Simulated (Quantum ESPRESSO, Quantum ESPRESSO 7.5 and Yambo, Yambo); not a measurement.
## SnSeS (1T monolayer (Janus)): G0W0 with Yambo, start to end

Wanted: ground state, empty states, screening and self-energy for SnSeS (1T monolayer (Janus)).

Method: PBE and many-body steps on it, plane waves, in Quantum ESPRESSO 7.5 and Yambo 5.3.0.

Report form: the programs' logs are mostly left out.

### 1. Starting point

The cell holds 3 atoms: 1 Sn, 1 S and 1 Se. Its edges and angles: a = 3.789 Å, b = 3.789 Å, c = 15.000 Å, α = 90.0°, β = 90.0°, γ = 120.0°. Vacuum lies along c.

The structure was relaxed with PBE. The runs that relaxed it are not among those shown.

### 2. Ground state

This step: Quantum ESPRESSO 7.5; DFT, PBE, plane waves, norm-conserving pseudopotentials.

The ground-state density comes first.

File pw.in:

```
&control
  calculation = 'scf'
  prefix = 'x'
  outdir = 'o'
  pseudo_dir = 'pseudo'
/
&system
  ibrav = 0
  nat = 3
  ntyp = 3
  ecutwfc = 78.0
  nbnd = 23
  force_symmorphic = .true.
/
&electrons
  conv_thr = 1e-10
  electron_maxstep = 80
  mixing_beta = 0.5
/
ATOMIC_SPECIES
  Sn 118.71 Sn.upf
  S 32.06 S.upf
  Se 78.971 Se.upf
CELL_PARAMETERS angstrom
  3.7894679122 -0.0000000001 0.0000000000
  -1.8947339561 3.2817754788 0.0000000000
  0.0000000000 0.0000000000 15.0000000000
ATOMIC_POSITIONS crystal
  Sn 0.0000000000 0.0000000000 0.5034423739
  S 0.3333333333 0.6666666667 0.6008067971
  Se 0.6666666667 0.3333333333 0.3957508290
K_POINTS automatic
  9 9 1 0 0 0
```

Command:

```console
> OMP_NUM_THREADS=1 mpirun -n 4 pw.x -nk 4 -in pw.in > pw.out
```

The job ended after 27 s (4 MPI ranks of Arm Neoverse V1, shared host; peak memory 0.61 GiB; 1.8 min of CPU time).

This step gave:

```
total energy               : -5744.7984 eV
gap                        : 1.015 eV
k of the valence top       : 0, 0, 0
k of the conduction bottom : 0, 0.4444, 0
least direct gap           : 1.399 eV
```

The gap is indirect, with the least direct gap 0.38 eV higher.

### 3. Bands along the symmetry lines

Levels along a band path, at the cheap level, show where the edges lie and whether the meshes to come will hold them.

File pw.in:

```
&control
  calculation = 'bands'
  prefix = 'x'
  outdir = 'o'
  pseudo_dir = 'pseudo'
/
&system
  ibrav = 0
  nat = 3
  ntyp = 3
  ecutwfc = 78.0
  nbnd = 24
  force_symmorphic = .true.
/
&electrons
  conv_thr = 1e-9
  electron_maxstep = 80
  diago_full_acc = .true.
  diago_thr_init = 5e-6
/
ATOMIC_SPECIES
  Sn 118.71 Sn.upf
  S 32.06 S.upf
  Se 78.971 Se.upf
CELL_PARAMETERS angstrom
  3.7894679122 -0.0000000001 0.0000000000
  -1.8947339561 3.2817754788 0.0000000000
  0.0000000000 0.0000000000 15.0000000000
ATOMIC_POSITIONS crystal
  Sn 0.0000000000 0.0000000000 0.5034423739
  S 0.3333333333 0.6666666667 0.6008067971
  Se 0.6666666667 0.3333333333 0.3957508290
K_POINTS crystal
  25
  0.00000000 0.00000000 0.00000000 1
  0.06250000 0.00000000 0.00000000 1
  0.12500000 0.00000000 0.00000000 1
  0.18750000 0.00000000 0.00000000 1
  0.25000000 0.00000000 0.00000000 1
  0.31250000 0.00000000 0.00000000 1
  0.37500000 0.00000000 0.00000000 1
  0.43750000 0.00000000 0.00000000 1
  0.50000000 0.00000000 0.00000000 1
  0.47916667 0.04166667 0.00000000 1
  0.45833333 0.08333333 0.00000000 1
  0.43750000 0.12500000 0.00000000 1
  0.41666666 0.16666666 0.00000000 1
  0.39583333 0.20833333 0.00000000 1
  0.37500000 0.25000000 0.00000000 1
  0.35416666 0.29166666 0.00000000 1
  0.33333333 0.33333333 0.00000000 1
  0.29166666 0.29166666 0.00000000 1
  0.25000000 0.25000000 0.00000000 1
  0.20833333 0.20833333 0.00000000 1
  0.16666666 0.16666666 0.00000000 1
  0.12500000 0.12500000 0.00000000 1
  0.08333333 0.08333333 0.00000000 1
  0.04166667 0.04166667 0.00000000 1
  0.00000000 0.00000000 0.00000000 1
```

Wall time 16 s (4 MPI ranks); peak memory 0.48 GiB; 65 s of CPU time.

This step gave:

```
gap                        : 0.9559 eV
k of the valence top       : 0, 0, 0
k of the conduction bottom : 0.5, 0, 0
least direct gap           : 1.354 eV
```

The gap is 0.956 eV, −0.059 eV from the run before at this level.

The electronic bands at the labelled points (eV, zero at the top of the highest filled band):

| point | band 15 | band 16 | band 17 | band 18 | band 19 | band 20 | band 21 | band 22 |
| --- | --- | --- | --- | --- | --- | --- | --- | --- |
| Γ | -0.88 | -0.88 | 0.00 | 0.00 | 1.64 | 3.28 | 4.79 | 4.79 |
| halfway | -1.86 | -1.76 | -0.81 | -0.16 | 1.95 | 4.25 | 5.65 | 5.70 |
| M | -2.37 | -2.22 | -0.71 | -0.40 | 0.96 | 4.26 | 5.71 | 5.92 |
| halfway | -3.14 | -2.49 | -0.89 | -0.67 | 1.69 | 5.26 | 5.53 | 5.97 |
| K | -3.52 | -3.23 | -0.91 | -0.77 | 2.00 | 5.47 | 5.58 | 6.70 |
| halfway | -2.80 | -1.50 | -0.95 | -0.49 | 2.24 | 4.91 | 5.21 | 5.80 |
| Γ | -0.88 | -0.88 | 0.00 | 0.00 | 1.64 | 3.28 | 4.79 | 4.79 |

### 4. Empty states on the mesh, 6×6×1 mesh, 105 bands

The sums over transitions need many empty states on a uniform mesh; this step solves for them.

File pw.in:

```
&control
  calculation = 'nscf'
  prefix = 'x'
  outdir = 'o'
  pseudo_dir = 'pseudo'
/
&system
  ibrav = 0
  nat = 3
  ntyp = 3
  ecutwfc = 78.0
  nbnd = 105
  force_symmorphic = .true.
/
&electrons
  conv_thr = 1e-9
  electron_maxstep = 80
  diago_full_acc = .true.
  diago_thr_init = 5e-6
/
ATOMIC_SPECIES
  Sn 118.71 Sn.upf
  S 32.06 S.upf
  Se 78.971 Se.upf
CELL_PARAMETERS angstrom
  3.7894679122 -0.0000000001 0.0000000000
  -1.8947339561 3.2817754788 0.0000000000
  0.0000000000 0.0000000000 15.0000000000
ATOMIC_POSITIONS crystal
  Sn 0.0000000000 0.0000000000 0.5034423739
  S 0.3333333333 0.6666666667 0.6008067971
  Se 0.6666666667 0.3333333333 0.3957508290
K_POINTS automatic
  6 6 1 0 0 0
```

Elapsed: 36 s, on 4 MPI ranks; peak memory 0.87 GiB; 2.4 min of CPU time.

This step gave:

| Property | Result |
| --- | --- |
| gap | 0.9559 eV |
| k of the valence top | 0, 0, 0 |
| k of the conduction bottom | 0, -0.5, 0 |
| least direct gap | 1.354 eV |
| k points computed | 7 |
| lowest point of the top converged band, above the valence top | 35.26 eV |

On this mesh the gap is 0.956 eV.

### 5. Conversion and set-up

This step: Yambo 5.3.0; conversion and set-up on PBE, plane waves, norm-conserving pseudopotentials.

The states are converted to the many-body program's format and the q mesh is built.

Command:

```console
> (cd o/x.save; p2y > p2y.log; mv SAVE ../..); yambo > setup.log
```

### 6. Screening and self-energy, 6×6×1 mesh, 105 bands, screening to 129.3 eV

Now the one-shot GW correction: screening in the RPA, then the self-energy of the levels asked for.

This step: G0W0 on PBE, plane waves, norm-conserving pseudopotentials.

File gw1.in:

```
HF_and_locXC
gw0
dyson
ppa
em1d
rim_cut
rim_w
RandQpts= 3000000
RandGvec= 100 RL
CUTGeo= "slab z"
RandGvecW= 9 RL
EXXRLvcs= 78 Ry
VXCRLvcs= 312 Ry
Chimod= "HARTREE"
% BndsRnXp
 1 | 105 |
%
NGsBlkXp= 9.5 Ry
% LongDrXp
 1 | 1 | 0 |
%
% GbndRnge
 1 | 105 |
%
DysSolver= "n"
ExtendOut
PPAPntXp= 27.21138 eV
% QPkrange
 1 | 7 | 14 | 20 |
%
```

Command:

```console
> OMP_NUM_THREADS=1 mpirun -n 4 yambo -F gw1.in -J gw1 -C gw1 > gw1.log
```

Numbers from this step:

```
G0W0 gap on the mesh                         : 2.447 eV
starting gap on the mesh                     : 0.9559 eV
k of the valence top                         : 0, 0.1667, 0
k of the conduction bottom                   : 0, -0.5, 0
least direct G0W0 gap on the computed points : 2.727 eV
Z at the valence top                         : 0.7546
Z at the conduction bottom                   : 0.7704
```

The gap on the mesh goes from 0.96 eV to 2.45 eV, a correction of +1.49 eV. The start differs from the 1.01 eV found before because the two sample other k points.

Limits: finite bands, cutoff and mesh; exchange with frozen shells missing; no spin-orbit coupling. v1 is the top filled band, c1 the lowest empty one. The levels before and after the correction (eV, zero at the valence-band top of each column):

```csv
,conduction bottom,valence top
Kohn-Sham,0.96,0.00
G0W0,2.45,0.00
```

```
                    level  energy (eV)
Kohn-Sham  (0 0.167 0) v4       -1.380
Kohn-Sham  (0 0.167 0) v3       -1.217
Kohn-Sham  (0 0.167 0) v2       -0.913
Kohn-Sham  (0 0.167 0) v1       -0.058
Kohn-Sham  (0 0.167 0) c1        2.254
Kohn-Sham  (0 0.167 0) c2        4.033
Kohn-Sham   (0 -0.5 0) v4       -2.369
Kohn-Sham   (0 -0.5 0) v3       -2.223
Kohn-Sham   (0 -0.5 0) v2       -0.714
Kohn-Sham   (0 -0.5 0) v1       -0.398
Kohn-Sham   (0 -0.5 0) c1        0.956
Kohn-Sham   (0 -0.5 0) c2        4.260
     G0W0  (0 0.167 0) v4       -1.135
     G0W0  (0 0.167 0) v3       -1.181
     G0W0  (0 0.167 0) v2       -0.927
     G0W0  (0 0.167 0) v1        0.000
     G0W0  (0 0.167 0) c1        3.780
     G0W0  (0 0.167 0) c2        5.401
     G0W0   (0 -0.5 0) v4       -2.270
     G0W0   (0 -0.5 0) v3       -2.237
     G0W0   (0 -0.5 0) v2       -0.643
     G0W0   (0 -0.5 0) v1       -0.280
     G0W0   (0 -0.5 0) c1        2.447
     G0W0   (0 -0.5 0) c2        5.684
```

### 7. Where the time went

Times are wall times on the hardware named with each run, good to a factor of about two.

```csv
step,time,memory (GiB)
ground state,27 s,0.61
bands along the symmetry lines,16 s,0.48
empty states on the mesh,36 s,0.87
```

### 8. Outcome

| Quantity | Value |
| --- | --- |
| PBE gap | 0.96 eV, indirect |
| G0W0 gap on the mesh | 2.45 eV |
| GW settings | 6×6×1 mesh, 105 bands, screening to 129.3 eV, Godby-Needs plasmon pole |
| known limits | not at the basis limit; exchange with frozen shells missing; no spin-orbit coupling |

What this shows: G0W0 moves the gap on the mesh from 0.96 eV to 2.45 eV (+1.49 eV), with Z of 0.75 and 0.77 at the edges. The dearest step here is «screening and self-energy». Bands and cutoff are finite, so the gap is not at the basis limit. The miss can reach some tenths of an eV and take either sign; the mesh is an error of its own. The norm-conserving file of at least one element keeps a d shell over frozen s and p shells of the same row. Exchange with those shells is missing from the self-energy, an error of 0.3 to 0.9 eV in cases checked, whose sign depends on which edge lies on those atoms. The many-body steps are scalar-relativistic: spin-orbit coupling is not in them.

[Paths, hosts, dates, memory and timing lines, banners, echoed tables and standing remarks are left out of the program output.]

[Logs are printed without paths, hosts, clocks, repeated set-up lines and the standing remarks that a program may print on its own settings, such as how far it seeks lower states.]

[Runs of the session that timed out or met a known fault of the program may be left out.]

[Hosts, paths, dates, database ids (printed as entryN), source tags and the programs' standing remarks are cut or masked in the printed files.]
